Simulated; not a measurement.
**C on W(100): change of the work function**

Wanted: Δφ(θ) for C/W(100), starting from the bridge site.

Main program and level: unnamed code; plane-wave DFT, PBE, built-in PAW.

Report form: the programs' logs are mostly left out.

## Step 1: Starting point

The cell holds 5 atoms: 5 W. Cell: a = 3.160 Å, b = 3.160 Å, c = 24.320 Å, α = 90.0°, β = 90.0°, γ = 90.0°. Vacuum lies along c.

## Step 2: The clean slab

The bare slab comes first, as the zero from which every change is counted. The two lowest layers are held at bulk places and the upper ones relax. The dipole correction removes the false field that a one-sided slab makes across the periodic vacuum, so each face gets a flat vacuum level of its own.

input.yaml reads:

```yaml
crystal:
  lattice:
    - [3.16, 0.0, 0.0]
    - [0.0, 3.16, 0.0]
    - [0.0, 0.0, 24.32]
  atoms:
    - { symbol: W, position: [0.0, 0.0, 0.3700657895] }
    - { symbol: W, position: [0.5, 0.5, 0.4350328947] }
    - { symbol: W, position: [0.0, 0.0, 0.5] }
    - { symbol: W, position: [0.5, 0.5, 0.5649671053] }
    - { symbol: W, position: [0.0, 0.0, 0.6299342105] }
kpoints:
  mp_grid: { grid: [10, 10, 1] }
hamiltonian:
  xc: pbe
scf:
  occupations: { method: fermi_dirac, width: 0.1 }
  convergence: { dr2_threshold: 1.0e-08 }
efield:
  axis: 3
  dipole_correction: true
  ramp_position: 0.97
  ramp_width: 0.06
relax:
  f_tol: 0.02
  max_steps: 60
  constraints: [{ sites: [0, 1] }]
output:
  write_potential: true
  write_density: true
  volumetric_format: npy
```

Run with:

```bash
$ dft run input.yaml --threads 4 --pin off --max-ram 12288MiB --backend cpu --events-out ev --progress --plain --runs-dir out
```

Wall time 22 s (4 threads of Arm Neoverse V1, shared host); peak memory 0.62 GiB; 84 s of CPU time.

Relaxation path:

```tsv
step	energy less that of the first step (eV)	largest force component (eV/Å)
1	0.0000	1.6387
2	0.2072	2.8808
3	-0.1200	0.1109
4	-0.1207	0.0114
```

Relaxation step 2 was tried and not accepted.

The run keeps the 8 symmetry operations that it works with, so distortions that break them were not tested.

The atoms that moved most (Å):

```tsv
atom	dx	dy	dz	length
W5	0.000	0.000	-0.094	0.094
W4	0.000	0.000	0.060	0.060
```

Final coordinates:

```cif
data_structure
_symmetry_space_group_name_H-M 'P 1'
_symmetry_Int_Tables_number 1
_cell_length_a 3.1600
_cell_length_b 3.1600
_cell_length_c 24.3200
_cell_angle_alpha 90.000
_cell_angle_beta 90.000
_cell_angle_gamma 90.000
_cell_volume 242.85
loop_
_atom_site_label
_atom_site_type_symbol
_atom_site_fract_x
_atom_site_fract_y
_atom_site_fract_z
_atom_site_occupancy
W1 W 0.00000 0.00000 0.37007 1
W2 W 0.50000 0.50000 0.43503 1
W3 W 0.00000 0.00000 0.49987 1
W4 W 0.50000 0.50000 0.56744 1
W5 W 0.00000 0.00000 0.62606 1
```

This step gave:

- energy at zero smearing: -51918.9410 eV
- work function, upper face: 4.140 eV
- work function, lower face: 4.249 eV
- dipole along the normal: 0.006030 e·Å
- step between the vacuum levels: -0.1093 eV

Running mean over 1.58 Å of the planar mean; the ramp of the sawtooth is left out. Electron's electrostatic potential energy less the Fermi level against z:

z (Å), electron's electrostatic potential energy less the Fermi level (eV) and a bar from the least value:
```
      3.0        4.2 ##############################
      3.5        4.2 ##############################
      4.0        4.2 ##############################
      4.5        4.2 ##############################
      5.0        4.2 ##############################
      5.5        4.2 ##############################
      6.0        4.2 ##############################
      6.5        4.0 ##############################
      7.0        3.4 #############################
      7.5        1.7 ##########################
      8.0       -2.6 ###################
      8.5       -8.0 ##########
      9.0      -11.3 ####
      9.5      -12.1 ###
     10.0      -12.3 ###
     10.5      -12.5 ##
     11.0      -12.7 ##
     11.5      -12.7 ##
     12.0      -12.6 ##
     12.5      -12.2 ###
     13.0      -12.0 ###
     13.5      -12.4 ##
     14.0      -13.4 #
     14.5      -13.9 
     15.0      -13.0 ##
     15.5      -10.1 ######
     16.0       -5.1 ###############
     16.5        0.1 #######################
     17.0        2.8 ############################
     17.5        3.7 #############################
     18.0        4.0 ##############################
     18.5        4.1 ##############################
     19.0        4.1 ##############################
     19.5        4.1 ##############################
     20.0        4.1 ##############################
     20.5        4.1 ##############################
     21.0        4.1 ##############################
```

The relaxation took 4 steps and lowered the energy by 0.12 eV; the largest force on the free atoms ends at 0.011 eV/Å.

The work function of the upper face is 4.14 eV.

## Step 3: The covered slab, k-mesh 5×5×1, coverage 0.25 ML

System of this step: W20C (C/W(100)). The cell holds 21 atoms: 20 W and 1 C. Its edges and angles: a = 6.320 Å, b = 6.320 Å, c = 26.006 Å, α = 90.0°, β = 90.0°, γ = 90.0°. Vacuum lies along c.

The clean slab as it ended is repeated in the plane and the adsorbate is set on one face; the cell's size fixes the coverage, and the k-mesh shrinks with it to keep the sampling density about even. Adsorbate and upper layers relax, since the dipole depends on the height.

input.yaml reads:

```yaml
crystal:
  lattice:
    - [6.32, 0.0, 0.0]
    - [0.0, 6.32, 0.0]
    - [0.0, 0.0, 26.0057763216]
  atoms:
    - { symbol: W, position: [0.0, 0.0, 0.3460769595] }
    - { symbol: W, position: [0.25, 0.25, 0.4068326924] }
    - { symbol: W, position: [0.0, 0.0, 0.4674707377] }
    - { symbol: W, position: [0.25, 0.25, 0.5306593944] }
    - { symbol: W, position: [0.0, 0.0, 0.5854810292] }
    - { symbol: W, position: [0.0, 0.5, 0.3460769595] }
    - { symbol: W, position: [0.25, 0.75, 0.4068326924] }
    - { symbol: W, position: [0.0, 0.5, 0.4674707377] }
    - { symbol: W, position: [0.25, 0.75, 0.5306593944] }
    - { symbol: W, position: [0.0, 0.5, 0.5854810292] }
    - { symbol: W, position: [0.5, 0.0, 0.3460769595] }
    - { symbol: W, position: [0.75, 0.25, 0.4068326924] }
    - { symbol: W, position: [0.5, 0.0, 0.4674707377] }
    - { symbol: W, position: [0.75, 0.25, 0.5306593944] }
    - { symbol: W, position: [0.5, 0.0, 0.5854810292] }
    - { symbol: W, position: [0.5, 0.5, 0.3460769595] }
    - { symbol: W, position: [0.75, 0.75, 0.4068326924] }
    - { symbol: W, position: [0.5, 0.5, 0.4674707377] }
    - { symbol: W, position: [0.75, 0.75, 0.5306593944] }
    - { symbol: W, position: [0.5, 0.5, 0.5854810292] }
    - { symbol: C, position: [0.25, 0.0, 0.6539230405] }
kpoints:
  mp_grid: { grid: [5, 5, 1] }
hamiltonian:
  xc: pbe
scf:
  occupations: { method: fermi_dirac, width: 0.1 }
  convergence: { dr2_threshold: 1.0e-08 }
efield:
  axis: 3
  dipole_correction: true
  ramp_position: 0.97
  ramp_width: 0.06
relax:
  f_tol: 0.02
  max_steps: 60
  constraints: [{ sites: [0, 1, 5, 6, 10, 11, 15, 16] }]
output:
  bader: true
  dos: { projected: true, e_range: [-8, 4] }
  write_potential: true
  write_density: true
  volumetric_format: npy
  elf: true
```

Run time: 13 min. Hardware: 4 threads; peak memory 4.1 GiB.

Step by step:

```tsv
step	energy less that of the first step (eV)	largest force component (eV/Å)
1	0.0000	4.6442
2	-1.7696	3.2133
3	-1.8765	4.5985
4	-2.2793	0.3068
5	-2.2775	0.5005
6	-2.3020	0.1292
7	-2.3120	0.0615
8	-2.3177	0.1053
9	-2.3114	0.2373
10	-2.3190	0.0263
11	-2.3193	0.0054
```

Relaxation steps 5, 9 were tried and not accepted.

Forces are held to the 4 operations that the run works with; a distortion that breaks them can't arise in this run.

The atoms that moved most (Å):

```tsv
atom	dx	dy	dz	length
C21	0.000	0.000	-0.277	0.277
W5	0.176	0.000	0.180	0.252
W15	-0.176	0.000	0.180	0.252
W20	0.171	0.000	0.009	0.171
W10	-0.171	0.000	0.009	0.171
W14	0.000	-0.007	-0.025	0.026
W19	0.000	0.007	-0.025	0.026
W4	0.000	0.013	-0.011	0.017
```

Final coordinates:

```xyz
21
Lattice="6.3200 0.0000 0.0000 0.0000 6.3200 0.0000 0.0000 0.0000 26.0058" Properties=species:S:1:pos:R:3
W     0.0000    0.0000    9.0000
W     1.5800    1.5800   10.5800
W     0.0128    0.0000   12.1671
W     1.5800    1.5930   13.7897
W     0.1761    0.0000   15.4061
W     0.0000    3.1600    9.0000
W     1.5800    4.7400   10.5800
W    -0.0106    3.1600   12.1596
W     1.5800    4.7270   13.7897
W    -0.1709    3.1600   15.2346
W     3.1600    0.0000    9.0000
W     4.7400    1.5800   10.5800
W     3.1472    0.0000   12.1671
W     4.7400    1.5728   13.7755
W     2.9839    0.0000   15.4061
W     3.1600    3.1600    9.0000
W     4.7400    4.7400   10.5800
W     3.1706    3.1600   12.1596
W     4.7400    4.7472   13.7755
W     3.3309    3.1600   15.2346
C     1.5800    0.0000   16.7286
```

Numbers from this step:

| Item | Value |
| --- | --- |
| energy at zero smearing | -207926.3595 eV |
| work function, upper face | 4.887 eV |
| work function, lower face | 4.254 eV |
| dipole along the normal | -0.1396 e·Å |
| step between the vacuum levels | 0.6325 eV |

Running mean over 1.58 Å of the planar mean; the ramp of the sawtooth is left out. Table of electron's electrostatic potential energy less the Fermi level by z:

```tsv
z (Å)	electron's electrostatic potential energy less the Fermi level (eV)
4	4.25
5	4.24
6	4.16
7	3.42
8	-2.54
9	-11.3
10	-12.3
11	-12.6
12	-12.6
13	-12.2
14	-12.7
15	-12.4
16	-6.70
17	1.80
18	4.50
19	4.86
20	4.88
21	4.89
22	4.89
```

The density of states has structure finer than the step of the table below, so its rows give means over 0.25 eV, whole bins alone (the curve runs from -8 to 1.98 eV). Peaks (eV: height): -4.090: 38.0, -3.040: 72.1, -2.980: 53.8, -2.920: 44.6, -2.530: 37.8, -2.200: 36.8, -0.120: 38.2.

Table of density of states by energy, zero at the Fermi level; means over each step:

```tsv
energy (eV)	density of states (states/eV a cell)
-7.75	2.17
-7.50	0.952
-7.25	0.647
-7.00	1.36
-6.75	4.33
-6.50	2.60
-6.25	5.63
-6.00	5.21
-5.75	7.13
-5.50	11.3
-5.25	11.1
-5.00	19.0
-4.75	11.8
-4.50	12.7
-4.25	21.4
-4.00	28.1
-3.75	18.0
-3.50	12.8
-3.25	15.2
-3.00	36.8
-2.75	25.5
-2.50	32.6
-2.25	27.4
-2.00	23.1
-1.75	24.3
-1.50	23.2
-1.25	21.2
-1.00	16.0
-0.75	16.7
-0.50	19.9
-0.25	18.5
0.00	22.6
0.25	16.4
0.50	17.9
0.75	19.3
1.00	20.1
1.25	23.0
1.50	27.1
1.75	25.7
```

Projected DOS per atom over height of the atomic layer and energy from the Fermi level. Layers: W4 W4 W4 W4 W4 C from below.

Ten even steps from '0' (0.01 states/eV) to '9' (2.27 states/eV), each cell a mean:
```
755541
734341
523251
512161
912141
821241
421343
534453
545443
655564
576654
244542
243332
564552
123320
135410
023200
011100
000000
000000
000000
000000
```
Columns: height of the atomic layer (Å) from 9 to 16.7 (not evenly spaced); rows upwards: energy from the Fermi level (eV) from -7.96 to 1.95.

ELF in the ca plane at fractional y = 0.000, with atoms of W and C within 0.2 Å of it. It is the smooth field of the valence electrons, not physical close to the nuclei.

Values, 9 rows by 16 columns, each cell a mean:
```
0.47 0.51 0.36 0.39 0.54 0.34 0.33 0.57 0.22 0.10 0.04 0.00 0.00 0.00 0.00 0.00
0.28 0.32 0.43 0.38 0.28 0.46 0.44 0.26 0.14 0.05 0.01 0.00 0.00 0.00 0.00 0.00
0.31 0.35 0.42 0.41 0.32 0.47 0.48 0.31 0.16 0.05 0.01 0.00 0.00 0.00 0.00 0.00
0.42 0.49 0.39 0.37 0.51 0.37 0.33 0.47 0.17 0.07 0.03 0.00 0.00 0.00 0.00 0.00
0.48 0.44 0.31 0.41 0.43 0.30 0.36 0.43 0.38 0.44 0.17 0.01 0.00 0.00 0.00 0.00
0.34 0.41 0.42 0.35 0.41 0.38 0.35 0.50 0.64 0.83 0.36 0.03 0.00 0.00 0.00 0.00
0.34 0.38 0.41 0.44 0.34 0.42 0.43 0.38 0.51 0.72 0.42 0.04 0.00 0.00 0.00 0.00
0.29 0.34 0.43 0.35 0.32 0.40 0.36 0.43 0.67 0.83 0.38 0.03 0.00 0.00 0.00 0.00
0.48 0.47 0.32 0.41 0.47 0.31 0.36 0.41 0.43 0.57 0.22 0.02 0.00 0.00 0.00 0.00
```
Columns run along c (16.0 Å, from fractional 0.31 to 0.93 of the cell), rows up along a (6.3 Å). Atoms in or near the plane, at fractional coordinates: W at (0.35, 0.00), W at (0.47, 0.00), W at (0.59, 0.03), W at (0.35, 0.50), W at (0.47, 0.50), W at (0.59, 0.47), C at (0.64, 0.25).

Valence density in the ca plane at fractional y = 0.000, with atoms of W and C within 0.2 Å of it. It is the smooth field of the valence electrons, not physical close to the nuclei.

Ten even steps from '0' (0.0 e/Å³) to '9' (5.0 e/Å³), each cell a mean:
```
15997200027995100016973000000000000000000000
02553100013542000001220000000000000000000000
00111000000110000000000000000000000000000000
00000000000000000000000000000000000000000000
00000000000000000000000000000000000000000000
00111000000110000000000000000000000000000000
02553100013552000002321000000000000000000000
15997200027995100027983000000000000000000000
16998200028996100039895100000000000000000000
04885100015884100028995100000000000000000000
01221000001221000013542211000000000000000000
00000000000000000001112332000000000000000000
00000000000000000000012332000000000000000000
00000000000000000001112332000000000000000000
01231000001321000013552211000000000000000000
04885100015984100028995100000000000000000000
16988200028896100039895100000000000000000000
```
Columns run along c (16.0 Å, from fractional 0.31 to 0.93 of the cell), rows up along a (6.3 Å). Atoms in or near the plane, at fractional coordinates: W at (0.35, 0.00), W at (0.47, 0.00), W at (0.59, 0.03), W at (0.35, 0.50), W at (0.47, 0.50), W at (0.59, 0.47), C at (0.64, 0.25).

Electrostatic potential energy in the ca plane at fractional y = 0.000, with atoms of W and C within 0.2 Å of it. With pseudopotentials it is smooth inside the atoms' cores, unlike the true potential.

Ten even steps from '0' (-63 eV) to '9' (9 eV), each cell a mean:
```
62001589852003799862014799999999999999999999
85335799975336899986557899999999999999999999
98778999988778999998888999999999999999999999
99999999999999999999999999999999999999999999
99999999999999999999999999999999999999999999
98778899988778999998888999999999999999999999
85334799975336899986557899999999999999999999
62001589851003799862014799999999999999999999
62001589851002689840002799999999999999999999
74113689863114799851003799999999999999999999
87556899986557899974336778999999999999999999
99888999998888999988777325999999999999999999
99999999999999999998886103899999999999999999
98888999998888999987777325999999999999999999
87556899986557899874236779999999999999999999
74113689863014799851003799999999999999999999
62001589851002689840002799999999999999999999
```
Columns run along c (16.0 Å, from fractional 0.31 to 0.93 of the cell; values clipped at the 3rd and 97th percentile), rows up along a (6.3 Å). Atoms in or near the plane, at fractional coordinates: W at (0.35, 0.00), W at (0.47, 0.00), W at (0.59, 0.03), W at (0.35, 0.50), W at (0.47, 0.50), W at (0.59, 0.47), C at (0.64, 0.25).

The relaxation took 11 steps and lowered the energy by 2.3 eV; the largest force on the free atoms ends at 0.0054 eV/Å.

By hand: a sheet of dipoles makes a step −p/(ε₀A) in the electron's potential. With e/ε₀ = 180.95 V·Å, p = -0.1396 e·Å and A = 39.94 Å², that is −180.95 × (-0.1396) / 39.94 = +0.632 eV, and the two vacuum levels of the run differ by +0.632 eV.

The covered face has 4.89 eV, +0.75 eV against the clean one; the bare back face has moved by +0.00 eV, a measure of how thin the slab is.

## Step 4: The covered slab, k-mesh 5×5×1, coverage 0.5 ML

System of this step: W10C (C/W(100)). The cell holds 22 atoms: 20 W and 2 C. Cell: a = 6.320 Å, b = 6.320 Å, c = 26.006 Å, α = 90.0°, β = 90.0°, γ = 90.0°. Vacuum lies along c.

Another coverage, to see how the dipoles act on each other as their distance changes.

Changes to input.yaml since step 3:

```diff
@@ -27,2 +27,3 @@
     - { symbol: C, position: [0.25, 0.0, 0.6539230405] }
+    - { symbol: C, position: [0.75, 0.5, 0.6539230405] }
 kpoints:
@@ -49,2 +50 @@
   volumetric_format: npy
-  elf: true
```

The job ended after 8.3 min (4 threads; peak memory 4.1 GiB; 33 min of CPU time).

The steps of the relaxation:

```tsv
step	energy less that of the first step (eV)	largest force component (eV/Å)
1	0.0000	4.5630
2	-3.3861	3.2867
3	-3.9905	4.3076
4	-4.6100	0.3728
5	-4.6453	0.0964
6	-4.6474	0.0046
```

The run keeps the 8 symmetry operations that it works with, so distortions that break them were not tested.

The atoms that moved most (Å):

```tsv
atom	dx	dy	dz	length
C21	0.000	0.000	-0.281	0.281
C22	0.000	0.000	-0.281	0.281
W5	0.195	0.000	0.164	0.255
W15	-0.195	0.000	0.164	0.255
W20	0.195	0.000	0.164	0.255
W10	-0.195	0.000	0.164	0.255
W4	0.000	0.003	-0.020	0.021
W14	0.000	-0.003	-0.020	0.021
```

The relaxed structure:

```cif
data_structure
_symmetry_space_group_name_H-M 'P 1'
_symmetry_Int_Tables_number 1
_cell_length_a 6.3200
_cell_length_b 6.3200
_cell_length_c 26.0058
_cell_angle_alpha 90.000
_cell_angle_beta 90.000
_cell_angle_gamma 90.000
_cell_volume 1038.73
loop_
_atom_site_label
_atom_site_type_symbol
_atom_site_fract_x
_atom_site_fract_y
_atom_site_fract_z
_atom_site_occupancy
W1 W 0.00000 0.00000 0.34608 1
W2 W 0.25000 0.25000 0.40683 1
W3 W 0.00162 0.00000 0.46773 1
W4 W 0.25000 0.25049 0.52987 1
W5 W 0.03091 0.00000 0.59180 1
W6 W 0.00000 0.50000 0.34608 1
W7 W 0.25000 0.75000 0.40683 1
W8 W 0.99838 0.50000 0.46773 1
W9 W 0.25000 0.74951 0.52987 1
W10 W 0.96909 0.50000 0.59180 1
W11 W 0.50000 0.00000 0.34608 1
W12 W 0.75000 0.25000 0.40683 1
W13 W 0.49838 0.00000 0.46773 1
W14 W 0.75000 0.24951 0.52987 1
W15 W 0.46909 0.00000 0.59180 1
W16 W 0.50000 0.50000 0.34608 1
W17 W 0.75000 0.75000 0.40683 1
W18 W 0.50162 0.50000 0.46773 1
W19 W 0.75000 0.75049 0.52987 1
W20 W 0.53091 0.50000 0.59180 1
C21 C 0.25000 0.00000 0.64311 1
C22 C 0.75000 0.50000 0.64311 1
```

This step gave:

```yaml
energy_at_zero_smearing: -208176.4838 eV
work_function_upper_face: 5.698 eV
work_function_lower_face: 4.256 eV
dipole_along_the_normal: -0.3183 e·Å
step_between_the_vacuum_levels: 1.442 eV
```

The density of states has structure finer than the step of the table below, so its rows give means over 0.5 eV, whole bins alone (the curve runs from -8 to 1.98 eV). Peaks (eV: height): -4.03: 47.3, -3.01: 45.8, -2.95: 60.5, -2.89: 54.0, -2.74: 40.4, -2.65: 39.6, -2.32: 44.4.

Density of states against energy, zero at the Fermi level; means over each step:

energy (eV), density of states (states/eV a cell) and a bar:
```
     -7.5        1.6 
     -7.0        1.6 
     -6.5        3.5 ##
     -6.0        6.1 #####
     -5.5        9.5 ########
     -5.0       14.4 #############
     -4.5       14.8 ##############
     -4.0       27.1 ##########################
     -3.5       14.9 ##############
     -3.0       26.6 ##########################
     -2.5       30.7 ##############################
     -2.0       25.0 ########################
     -1.5       24.3 #######################
     -1.0       19.3 ##################
     -0.5       18.2 #################
      0.0       18.3 #################
      0.5       17.8 #################
      1.0       18.3 #################
      1.5       25.3 ########################
```

Projected DOS per atom over height of the atomic layer and energy from the Fermi level. Layers: W4 W4 W4 W4 W4 C2 from below.

Ten even steps from '_' (0.01 states/eV) to '@' (2.24 states/eV), each cell a mean:
```
##++++==::..
##--==----..
==::--::==..
++......++..
@@..::..--..
%%::..::--::
==::::====--
++====++++--
++==++++++--
++++++==++--
++%%##**++==
..----====--
::==--====::
++**==++++::
..--==--::__
..--++--..__
__::--::____
__......____
____________
____________
____________
____________
```
Columns: height of the atomic layer (Å) from 9 to 16.7 (not evenly spaced); rows upwards: energy from the Fermi level (eV) from -7.96 to 1.95.

The relaxation took 6 steps and lowered the energy by 4.6 eV; the largest force on the free atoms ends at 0.0046 eV/Å.

The covered face has 5.70 eV, +1.56 eV against the clean one; the bare back face has moved by +0.01 eV, a measure of how thin the slab is.

(Continued in part 2 of 2.)

[Logs are printed without paths, hosts, clocks, repeated set-up lines and the standing remarks that a program may print on its own settings, such as how far it seeks lower states.]

[Hosts, paths, dates, database ids (printed as entryN), source tags and the programs' standing remarks are cut or masked in the printed files.]

[Maps of the electrostatic potential energy from the program leave out the sawtooth potential of an applied field or a dipole correction, so their vacuum need not be flat; planar profiles and work functions include it.]

[The density of states shown here was stored with 400 of the rows of the run's finer table, so its peaks can read low, often by over a quarter, or be missed, and its means over a window can be off by a tenth or more.]
